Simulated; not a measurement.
# ZnS (4H polytype, cell built by hand): band edges, effective masses and transport

Aim: where do the bands of ZnS (4H polytype, cell built by hand) have their extrema, how heavy are electrons and holes, and what Seebeck coefficient follows?

Main program and level: unnamed code; DFT r2SCAN, scalar-relativistic, plane waves, PAW; PAW set soft_1.

### Step 1. The structure

Symmetry: P6_3mc, No. 186, hexagonal system. The conventional cell has a = 3.823 Å, b = 3.823 Å, c = 12.486 Å, α = 90.00°, β = 90.00°, γ = 120.00°. Nearest to Zn lie 4 S at 2.34 Å. Nearest to S lie 4 Zn at 2.34 Å. S has 4 Zn at 2.34 Å nearest. Farther neighbours and most contacts between anions are not listed.

### Step 2. A first look on a coarse mesh

A cheap first run: it tells metal from semiconductor and sets the mesh and the occupations of what follows.

input.yaml

```yaml
crystal:
  lattice:
    - [3.823, 0.0, 0.0]
    - [-1.9115, 3.310815, 0.0]
    - [0.0, 0.0, 12.485866]
  atoms:
    - { symbol: Zn, position: [0.666667, 0.333333, 0.0] }
    - { symbol: Zn, position: [0.0, 0.0, 0.25] }
    - { symbol: Zn, position: [0.333333, 0.666667, 0.5] }
    - { symbol: Zn, position: [0.0, 0.0, 0.75] }
    - { symbol: S, position: [0.666667, 0.333333, 0.1875] }
    - { symbol: S, position: [0.0, 0.0, 0.4375] }
    - { symbol: S, position: [0.333333, 0.666667, 0.6875] }
    - { symbol: S, position: [0.0, 0.0, 0.9375] }
kpoints:
  mp_grid: { grid: [6, 6, 2] }
hamiltonian:
  xc: r2scan
  pseudopotentials: { kind: paw, paw: { folder: soft_1 } }
scf:
  occupations: { method: gaussian, width: 0.1 }
output:
  forces: true
  stress: true
  eigenvalues: true
```

Launch:

```
$ dft run input.yaml --threads 4 --pin off --max-ram 10240MiB --backend cpu --events-out ev --progress --plain --runs-dir out
```

Numbers of over 12 decimals in the logs are rounded to 6 here.

Output:

```text
Warning: the atoms were moved onto the symmetric positions of the space group found under crystal.symmetry.tolerance 1.0e-5 (fractional; no operation is sought that the atoms, as they stand in a round, miss by more than twice it, and no atom is moved by as much as it), and the run uses the moved positions. Before a round's move an operation carried an atom to 3.82e-6 Å from where it should land, the largest such dist [...]
Engine: dft, x86_64-unknown-linux-gnu
Pseudopotentials: kind: paw
Pseudopotential: Zn, paw, valence charge 12, recommended cutoff 500 eV (meta_gga), soft_1/Zn.paw
Pseudopotential: S, paw, valence charge 6, recommended cutoff 500 eV (meta_gga), soft_1/S.paw
Functional definition: r2SCAN
  parameter k0 = 0.174
  parameter k1 = 0.065
  parameter a1 = 4.9479
  exchange = r2scan_x(k0 = k0, k1 = k1, a1 = a1)
  correlation = r2scan_c
Crystal: 8 atoms, lattice volume = 158.037 Å³
Basis set: ecut = 500 eV, 3927 PW (Γ), exchange–correlation on 120×120×384 points (64 copies of the dense FFT grid, shifted against one another)
Bands: 44, of which v1, the nominal top of the filled ones, is band 36 counted from 1 (35 counted from 0)
Symmetry: 12 space group operations
Space group: P63mc (ITA 186), of the structure as read, at distance tolerance 5.4e-5 Å
k-points: 14 of 72
Non-local potential: Zn, projectors of the file, l = 0: 2, l = 1: 2, l = 2: 3, l = 3: 1
Non-local potential: S, projectors of the file, l = 0: 2, l = 1: 2, l = 2: 1
PAW form: soft (Blöchl's): semilocal exchange-correlation on the pseudo side does not see the compensation charge
PAW frozen core: Zn, regenerated for the run's functional (the file was generated under x = pbe(κ = 0.804, μ = 0.219515), c = pbe(β = 0.066725))
PAW frozen core: S, regenerated for the run's functional (the file was generated under x = pbe(κ = 0.804, μ = 0.219515), c = pbe(β = 0.066725))
PAW one-centre angular grid: Zn, 590 points (default); XC on 160 Gauss nodes
PAW one-centre angular grid: S, 302 points (default); XC on 160 Gauss nodes
Initial density: superposition of atomic densities (chi_scale 0.1, normalization cell, long waves kept (reshape's long-wave potential 0.00 eV rms))
Initial wavefunctions: pseudopotential atomic-orbital guess
Functional: x = r2scan, c = r2scan; τ floored in thin density (d = 2e-4 eV/Å³)
SCF iter   1: F=—  HF=-16934.001129 eV  |F-HF|=—  |Δ(HF+E_count)|=         —  Δρ=5.33e-2  dr2=2.36e0  dr2_τ=5.53e-2  ethr=3.10e-3  ⟨swp⟩=9.1  Hψ=3223  notcnv=0
preconditioner: auto → Resta (q_TF=auto, 2.393 Å⁻¹)  ε∞=5.6  [insulator: Δε(μ)=2.779 eV  Ē_g=11.747 eV  σ=0.100 eV  W_gap=1.00  n_scr=38 (ndim 8)  ℏωp=25.1 eV  f_vac=0.003  D(μ)=0.00/eV (n_scr^D=0)  ε∞_Penn≈5.6]
SCF iter   2: F=—  HF=-16933.769556 eV  |F-HF|=—  |Δ(HF+E_count)|=   2.32e-1  Δρ=1.81e-2  dr2=4.03e-1  dr2_τ=6.04e-3  ethr=3.10e-3  ⟨swp⟩=2.0  Hψ=1248  notcnv=0  defer=40
SCF iter   3: F=—  HF=-16933.790760 eV  |F-HF|=—  |Δ(HF+E_count)|=   2.12e-2  Δρ=1.28e-2  dr2=1.71e-1  dr2_τ=1.69e-3  ethr=5.60e-4  ⟨swp⟩=2.1  Hψ=1212  notcnv=0  defer=27
automatic band count: iteration 3 solves 43 bands in place of 44: the levels show a gap, and the empty bands left out lie too high to hold charge; the band table lists the bands solved (type scf.n_extra_bands for more)
SCF iter   4: F=—  HF=-16933.788434 eV  |F-HF|=—  |Δ(HF+E_count)|=   2.33e-3  Δρ=3.51e-3  dr2=1.23e-2  dr2_τ=1.40e-4  ethr=2.37e-4  ⟨swp⟩=2.0  Hψ=1114  notcnv=0  defer=13
automatic band count: iteration 4 solves 42 bands in place of 43: the levels show a gap, and the empty bands left out lie too high to hold charge; the band table lists the bands solved (type scf.n_extra_bands for more)
SCF iter   5: F=—  HF=-16933.791211 eV  |F-HF|=—  |Δ(HF+E_count)|=   2.78e-3  Δρ=8.69e-4  dr2=6.89e-4  dr2_τ=5.97e-5  ethr=1.71e-5  ⟨swp⟩=3.0  Hψ=1384  notcnv=0  defer=13
SCF iter   6: F=—  HF=-16933.791378 eV  |F-HF|=—  |Δ(HF+E_count)|=   1.68e-4  Δρ=3.74e-4  dr2=1.49e-4  dr2_τ=1.47e-6  ethr=9.57e-7  ⟨swp⟩=2.0  Hψ=955  notcnv=0  defer=5
automatic band count: iteration 6 solves 41 bands in place of 42: the levels show a gap, and the empty bands left out lie too high to hold charge; the band table lists the bands solved (type scf.n_extra_bands for more)
SCF iter   7: F=—  HF=-16933.791424 eV  |F-HF|=—  |Δ(HF+E_count)|=   4.51e-5  Δρ=1.23e-4  dr2=1.19e-5  dr2_τ=1.17e-7  ethr=2.07e-7  ⟨swp⟩=2.0  Hψ=920  notcnv=0  defer=5
SCF iter   8: F=—  HF=-16933.791335 eV  |F-HF|=—  |Δ(HF+E_count)|=   8.83e-5  Δρ=8.30e-5  dr2=5.08e-6  dr2_τ=5.11e-8  ethr=1.65e-8  ⟨swp⟩=2.0  Hψ=1013  notcnv=0  defer=5
SCF iter   9: F=—  HF=-16933.791334 eV  |F-HF|=—  |Δ(HF+E_count)|=   9.29e-7  Δρ=1.20e-5  dr2=1.62e-7  dr2_τ=2.90e-9  ethr=7.06e-9  ⟨swp⟩=2.0  Hψ=983  notcnv=0  defer=5
SCF iter  10: F=-16933.791334 eV  HF=-16933.791334 eV  |F-HF|=1.17e-9  |Δ(HF+E_count)|=   7.40e-8  Δρ=2.92e-6  dr2=1.44e-8  dr2_τ=1.06e-9  ethr=1.39e-10  ⟨swp⟩=9.5  Hψ=2925  notcnv=0
SCF 1 converged in 10 iterations: F = -16933.791334 eV  dr2 = 1.44e-8
  greatest PAW one-centre occupation: 0.983 electrons in one spin orbital (limit 2), on the Zn atom at site 2 (counted from 0), in its partial waves of l = 2
SCF converged after 10 iterations
Free energy (F): -16933.791334 eV
Harris-Foulkes:  -16933.791334 eV  (|F-HF|=1.17e-9)
Internal energy: -16933.791334 eV  (E = F + TS)
E sigma→0 (E₀):  -16933.791334 eV
Fermi energy:    6.831466 eV
--- Per-component energies (eV) ---
  E_band       = -12.569513
  E_kinetic    = 1006.186711
  E_local      = -9108.341530  (includes V_loc(G=0)·N_el)
  E_nonlocal   = 3443.516530
  E_hartree    = 3483.011698
  E_xc         = -615.158043
  E_vxc        = -560.998820  (∫ρ·V_xc dr)
  E_paw        = -10133.716025  (= ΣΔE_a)
  E_vpaw       = -1786.170770  (= ΣTr[D̂ρ^β])
  E_aug_tail   = 0.000281  (compensation charges beyond the density's cutoff)
  E_vtau       = 27.217678  (kinetic-family band-sum trace: ∫τ·v_τ [+ j·A + Jᵃ·Aᵃ] dr)
  E_ewald      = -5008.121423
  E_core_change = -1.169534  (= ΣΔE_core)
  E_smearing   = -0.000000  (= −TS)
  E_closure    = -0.000000  (closes the sum)
  Σ components = -16933.791334   (vs F -16933.791334, Δ=0.00e0)
--- Forces (eV/Å), atoms counted from 1 ---
  atom   1  Zn     0.00000000     0.00000000    -0.00769895
  atom   2  Zn     0.00000000    -0.00000000     0.00489329
  atom   3  Zn     0.00000000    -0.00000000    -0.00769895
  atom   4  Zn     0.00000000     0.00000000     0.00489329
  atom   5  S     -0.00000000     0.00000000     0.02990848
  atom   6  S     -0.00000000     0.00000000    -0.02710305
  atom   7  S     -0.00000000    -0.00000000     0.02990848
  atom   8  S      0.00000000    -0.00000000    -0.02710305
  max |Σ_I F_I| component: 4.62e-7 eV/Å
--- Stress (GPa, compression-positive) ---
       -0.710979       0.000000       0.000000
        0.000000      -0.710979      -0.000000
        0.000000      -0.000000      -0.490798
  P = ⅓ Tr σ = -0.6376 GPa (-6.376 kbar)
--- Band table (eV; the first three rows and the last of 14) ---
  k-point 0: bands = [... 32 lower, 5.0101, 5.4487, 5.4797, 5.4797, 8.1807, 9.1543, 9.3792, 9.6344, ... 1 higher]
  k-point 1: bands = [... 32 lower, 5.3321, 5.3321, 5.3321, 5.3321, 8.9976, 8.9976, 9.2898, 9.2898, ... 1 higher]
  k-point 2: bands = [... 32 lower, 4.6700, 4.6806, 5.2084, 5.2547, 9.2813, 10.0894, 10.2467, 10.5996, ... 1 higher]
  k-point 13: bands = [... 32 lower, 3.6458, 3.6458, 3.8399, 3.8399, 10.2423, 10.2423, 11.1980, 11.1980, ... 1 higher]
```

The job ended after 32 s (4 threads of Intel Xeon at 2.50GHz (Skylake/Cascade Lake), shared host; peak memory 0.77 GiB; 44 s of CPU time).

Numbers from this step:

- free energy: -16933.7913 eV
- pressure: -0.6376 GPa
- energy per atom: -2116.7239 eV
- volume per atom: 19.75 Å³/atom
- VBM k: 0, 0, 0
- CBM k: 0, 0, 0
- gap on the ground-state mesh: 2.701 eV
- direct gap on the ground-state mesh: 2.701 eV

The cell starts near rest (-0.6 GPa), and the mesh shows a gap of 2.70 eV.

### Step 3. Relaxation

Band edges move by tens of meV for each per cent of volume, so cell and ions are relaxed before anything is read from the bands.

input.yaml, as its differences from that of step 2:

```diff
@@ -20,3 +20,3 @@
 scf:
-  occupations: { method: gaussian, width: 0.1 }
+  occupations: { method: gaussian, width: 0.02 }
 output:
@@ -25 +25,10 @@
   eigenvalues: true
+  write_density: true
+  write_potential: true
+  elf: true
+  volumetric_format: npy
+relax:
+  adjacent_minimum: "off"
+  f_tol: 0.005
+  max_steps: 80
+  cell: { stress_tol: 0.05 }
```

Output:

```text
[...]
Crystal: 8 atoms, lattice volume = 158.037 Å³
Basis set: ecut = 500 eV, 3927 PW (Γ), exchange–correlation on 120×120×384 points (64 copies of the dense FFT grid, shifted against one another)
Bands: 44, of which v1, the nominal top of the filled ones, is band 36 counted from 1 (35 counted from 0)
Symmetry: 12 space group operations
[...]
k-points: 14 of 72
[...]
SCF iter   1: F=—  HF=-16934.002091 eV  |F-HF|=—  |Δ(HF+E_count)|=         —  Δρ=5.33e-2  dr2=2.36e0  dr2_τ=5.53e-2  ethr=3.10e-3  ⟨swp⟩=9.9  Hψ=3178  notcnv=0
[...]
SCF iter  10: F=-16933.791334 eV  HF=-16933.791334 eV  |F-HF|=2.30e-9  |Δ(HF+E_count)|=   6.86e-8  Δρ=2.56e-6  dr2=1.09e-8  dr2_τ=6.29e-10  ethr=1.39e-10  ⟨swp⟩=16.9  Hψ=5167  notcnv=0
SCF 1 converged in 10 iterations: F = -16933.791334 eV  dr2 = 1.09e-8
[...]
relax step   1: F+E_penalty+E_count = -16933.79133435 eV  Δ(F+E_penalty+E_count) = +0.000e0 eV  max|allowed force component| = 2.991e-2 eV/Å  Δτ_max = 0.0000 Å  P = -0.638 GPa  Ω = 158.037 Å³  (10 SCF iters, dr2 threshold 1.00e-7 eV, accepted)
Crystal: 8 atoms, lattice volume = 157.218 Å³
Basis set: ecut = 500 eV, 3915 PW (Γ), exchange–correlation on 120×120×384 points (64 copies of the dense FFT grid, shifted against one another)
[...]
iter 1 solved again at ethr=2.17e-7 eV; its pass at ethr=3.10e-3 eV (dr2=1.56e-4 eV) is discarded
[...]
SCF iter   5: F=-16933.794122 eV  HF=-16933.794122 eV  |F-HF|=6.14e-8  |Δ(HF+E_count)|=   2.14e-6  Δρ=2.41e-5  dr2=7.69e-7  dr2_τ=2.45e-8  ethr=1.11e-9  ⟨swp⟩=8.9  Hψ=5353  notcnv=0
SCF 2 converged in 5 iterations: F = -16933.794122 eV  dr2 = 7.69e-7
[...]
relax step   2: F+E_penalty+E_count = -16933.79412184 eV  Δ(F+E_penalty+E_count) = -2.787e-3 eV  max|allowed force component| = 9.535e-3 eV/Å  Δτ_max = 0.0027 Å  P = -0.244 GPa  Ω = 157.218 Å³  energy of the carried Pulay correction = +2.710e-4 eV  (5 SCF iters, dr2 threshold 8.00e-7 eV, accepted)
Crystal: 8 atoms, lattice volume = 156.715 Å³
Basis set: ecut = 500 eV, 3903 PW (Γ), exchange–correlation on 120×120×384 points (64 copies of the dense FFT grid, shifted against one another)
[...]
SCF iter   6: F=-16933.794678 eV  HF=-16933.794678 eV  |F-HF|=3.15e-9  |Δ(HF+E_count)|=   6.23e-9  Δρ=4.20e-6  dr2=1.73e-8  dr2_τ=1.34e-10  ethr=2.25e-10  ⟨swp⟩=10.4  Hψ=4822  notcnv=0
SCF 3 converged in 6 iterations: F = -16933.794678 eV  dr2 = 1.73e-8
relax step   3: F+E_penalty+E_count = -16933.79467752 eV  Δ(F+E_penalty+E_count) = -5.557e-4 eV  max|allowed force component| = 1.722e-3 eV/Å  Δτ_max = 0.0006 Å  P = +0.005 GPa  Ω = 156.715 Å³  energy of the carried Pulay correction = +4.381e-4 eV  (6 SCF iters, dr2 threshold 1.62e-7 eV, accepted)
[...]
SCF iter   5: F=-16933.794243 eV  HF=-16933.794243 eV  |F-HF|=6.55e-11  |Δ(HF+E_count)|=   2.61e-9  Δρ=2.43e-7  dr2=7.15e-11  dr2_τ=8.72e-12  ethr=1.00e-12  ⟨swp⟩=6.8  Hψ=4105  notcnv=0
SCF 4 converged in 5 iterations: F = -16933.794243 eV  dr2 = 7.15e-11
relax step   4: F+E_penalty+E_count = -16933.79424256 eV  Δ(F+E_penalty+E_count) = +4.350e-4 eV  max|allowed force component| = 1.703e-3 eV/Å  Δτ_max = 0.0000 Å  P = +0.003 GPa  Ω = 156.715 Å³  stress off target by 9.95e-3 GPa  SCF on the basis re-selected at this cell (its energy is not comparable with the rows above)  (5 SCF iters)
basis re-selected at this cell: Δ(F+E_penalty+E_count) = +4.350e-4 eV, ΔP = -0.003 GPa vs the last step (what re-selecting the basis moved, of the pressure what is left beyond the Pulay correction that the steps carried, after the strain that the cell walked since its last selection, with what the two solves' SCF thresholds leave and, on support functions, any second-order correction that the steps lacked; it is no m [...]
SCF converged after 5 iterations
Free energy (F): -16933.794243 eV
[...]
Internal energy: -16933.794243 eV  (E = F + TS)
E sigma→0 (E₀):  -16933.794243 eV
Fermi energy:    6.960860 eV
[...]
--- Forces (eV/Å), atoms counted from 1 ---
  atom   1  Zn     0.00000000     0.00000000    -0.00170274
  atom   2  Zn    -0.00000000    -0.00000000    -0.00037047
  atom   3  Zn     0.00000000    -0.00000000    -0.00170274
  atom   4  Zn     0.00000000     0.00000000    -0.00037047
  atom   5  S     -0.00000000     0.00000000     0.00139527
  atom   6  S      0.00000000     0.00000000     0.00067828
  atom   7  S     -0.00000000    -0.00000000     0.00139527
  atom   8  S      0.00000000    -0.00000000     0.00067828
  max |Σ_I F_I| component: 6.79e-7 eV/Å
--- Stress (GPa, compression-positive) ---
       -0.001165       0.000000       0.000000
        0.000000      -0.001165      -0.000000
        0.000000      -0.000000       0.009952
  P = ⅓ Tr σ = 0.0025 GPa (0.025 kbar)
--- Band table (eV; the first three rows and the last of 14) ---
  k-point 0: bands = [... 32 lower, 5.1159, 5.5507, 5.5932, 5.5932, 8.3284, 9.2989, 9.5256, 9.7815, ... 4 higher]
  k-point 1: bands = [... 32 lower, 5.4441, 5.4441, 5.4441, 5.4441, 9.1479, 9.1479, 9.4351, 9.4351, ... 4 higher]
  k-point 2: bands = [... 32 lower, 4.7765, 4.7816, 5.3082, 5.3645, 9.4248, 10.2328, 10.3945, 10.7529, ... 4 higher]
  k-point 13: bands = [... 32 lower, 3.7250, 3.7250, 3.9221, 3.9221, 10.3282, 10.3282, 11.3297, 11.3297, ... 4 higher]
--- Relaxed structure (3 steps of the walk, 3 accepted, 1 SCFs on fresh bases) ---
  F+E_penalty+E_count = -16933.79424256 eV   max|allowed force component| = 1.703e-3 eV/Å   (the final SCF, on the basis selected at the relaxed cell)
  cell:  # Å, volume = 156.7150 Å³
    - [3.809574, 0, 0]
    - [-1.904787, 3.299187, -2.985309383572117e-19]
    - [0, -1.125830717325613e-18, 12.468873]
  atoms:
    - { symbol: Zn, position: [0.666667, 0.333333, 8.107323045357785e-5] }
    - { symbol: Zn, position: [0, 0, 0.250114] }
    - { symbol: Zn, position: [0.333333, 0.666667, 0.500081] }
    - { symbol: Zn, position: [0, 0, 0.750114] }
    - { symbol: S, position: [0.666667, 0.333333, 0.187572] }
    - { symbol: S, position: [0, 0, 0.437233] }
    - { symbol: S, position: [0.333333, 0.666667, 0.687572] }
    - { symbol: S, position: [0, 0, 0.937233] }
```

Run time: 1.7 min. Hardware: 4 threads; peak memory 0.83 GiB; 3 min of CPU time.

Relaxation path:

| step | energy less that of the first step (eV) | largest force component (eV/Å) | pressure (GPa) | volume (Å³) |
| --- | --- | --- | --- | --- |
| 1 | 0.0000 | 0.0299 | -0.64 | 158.04 |
| 2 | -0.0028 | 0.0095 | -0.24 | 157.22 |
| 3 | -0.0033 | 0.0017 | 0.01 | 156.71 |
| 4* | -0.0029 | 0.0017 | 0.00 | 156.71 |

Relaxation steps marked * repeat the geometry before them on a plane-wave basis chosen anew for their cell, so energy and pressure can jump there.

Forces are held to the 12 operations that the run works with; a distortion that breaks them can't arise in this run.

| conventional cell, symmetrised | before | after | change |
| --- | --- | --- | --- |
| a (Å) | 3.823 | 3.810 | -0.4 % |
| b (Å) | 3.823 | 3.810 | -0.4 % |
| c (Å) | 12.486 | 12.469 | -0.1 % |
| volume (Å³/atom) | 19.75 | 19.59 | -0.8 % |

Numbers from this step:

| Item | Value |
| --- | --- |
| free energy | -16933.7942 eV |
| pressure | 0.002541 GPa |
| energy per atom | -2116.7243 eV |
| volume per atom | 19.59 Å³/atom |
| gap on the ground-state mesh | 2.735 eV |
| direct gap on the ground-state mesh | 2.735 eV |

Valence density in the ac plane at fractional y = 0.000, with atoms of Zn and S within 0.2 Å of it. It is the smooth field of the valence electrons, not physical close to the nuclei.

Ten steps, logarithmic in the rise over the least value, from '0' (0 e/Å³) to '9' (28 e/Å³), each cell a mean:
```
23321100011233
12321000012232
33211000001223
22110000000112
43210000000123
98421000001258
86311111111247
22111111111112
00000001000000
00000000000000
00000000000000
22111000001112
23321100011233
12321000012232
33211000001223
22110000000112
43210000000124
98421000001258
87311111111247
21111111111112
00000001000000
00000000000000
00000000000000
22110000001112
```
Columns run along a (3.8 Å), rows up along c (12.5 Å). Atoms in or near the plane, at fractional coordinates: Zn at (0.00, 0.25), Zn at (0.00, 0.75), S at (0.00, 0.44), S at (0.00, 0.94).

ELF in the ac plane at fractional y = 0.000, with atoms of Zn and S within 0.2 Å of it. It is the smooth field of the valence electrons, not physical close to the nuclei.

Ten even steps from '_' (0.00) to '@' (0.85), each cell a mean:
```
--**@@@@##--....::++%%@@%%++
__::%%@@%%++::..::**@@@@**..
%%@@@@%%##--..__..==##@@@@%%
******++--..______..--++****
............................
______..::--++++==--....____
____....--##%%%%%%**::..____
......::++##%%%%%%##==::....
......::==****##**++--......
________..::------::..______
----::................::----
%%%%%%##==::......::++##%%%%
==**@@@@##--....::==%%@@%%++
__::%%@@%%++::..::**@@@@**..
%%@@@@%%##--..__..==##@@@@%%
##****++--..______..--++****
............................
______..::--==++==--....____
____....--##%%%%%%**::..____
......::++##%%%%%%##==::....
......::==****##**++--......
________..::------::..______
----::::..............::----
%%%%%%##==::......::++##%%%%
```
Columns run along a (3.8 Å), rows up along c (12.5 Å). Atoms in or near the plane, at fractional coordinates: Zn at (0.00, 0.25), Zn at (0.00, 0.75), S at (0.00, 0.44), S at (0.00, 0.94).

Electrostatic potential energy in the ac plane at fractional y = 0.000, with atoms of Zn and S within 0.2 Å of it. With pseudopotentials it is smooth inside the atoms' cores, unlike the true potential.

Values in eV, 24 rows by 14 columns, each cell a mean:
```
-33 -32 -19  -1   6   7   6   6   7   7   5  -5 -25 -33
-26 -33 -29  -6   5   8   8   8   8   8   4 -13 -34 -31
-26 -22  -8   3   8  10  10  10  10   9   7   1 -14 -24
  1   3   6   8   9  10  10  10  10  10   9   7   5   2
-27 -21  -8   3   8   9  10  10  10   9   7   1 -13 -23
-49 -48 -33  -9   5   8   9   9   9   7   3 -16 -40 -48
-46 -43 -26  -5   5   7   7   7   7   7   4 -10 -33 -44
-11  -7   1   6   7   7   6   6   6   7   7   5  -1  -8
  8   8   9   9   9   9   8   8   9   9  10   9   9   8
 10  10  10  10  10  10   9   9   9  10  10  10  10  10
  9  10  10  10   9   8   8   7   8   8   9  10  10  10
 -4  -1   4   7   7   7   6   6   6   7   8   6   3  -2
-32 -32 -18  -1   6   7   6   6   6   7   5  -5 -24 -32
-26 -33 -29  -6   5   8   9   8   9   8   3 -13 -34 -31
-26 -22  -8   3   8  10  10  10  10   9   7   1 -13 -23
  1   3   6   8   9  10  10  10  10  10   9   7   5   2
-28 -22  -8   3   7   9  10  10  10   9   7   1 -13 -25
-49 -48 -33  -9   5   8   9   9   9   7   3 -15 -40 -48
-46 -43 -26  -5   5   7   7   7   7   7   4 -10 -33 -44
-10  -6   1   6   8   7   6   6   6   7   7   5  -1  -8
  8   8   9   9   9   9   8   8   8   9   9   9   9   8
 10  10  10  10  10  10   9   9   9  10  10  10  10  10
  9  10  10  10   9   8   8   7   8   8   9  10  10   9
 -3   0   5   7   8   7   6   6   6   7   8   7   3  -1
```
Columns run along a (3.8 Å; values clipped at the 3rd and 97th percentile), rows up along c (12.5 Å). Atoms in or near the plane, at fractional coordinates: Zn at (0.00, 0.25), Zn at (0.00, 0.75), S at (0.00, 0.44), S at (0.00, 0.94).

(Continued in part 2 of 3.)

[Launcher and loader lines and one remark on files are left out of these logs.]

[Logs are printed without paths, hosts, clocks, repeated set-up lines and the standing remarks that a program may print on its own settings, such as how far it seeks lower states.]

[Hosts, paths, dates, database ids (printed as entryN), source tags and the programs' standing remarks are cut or masked in the printed files.]
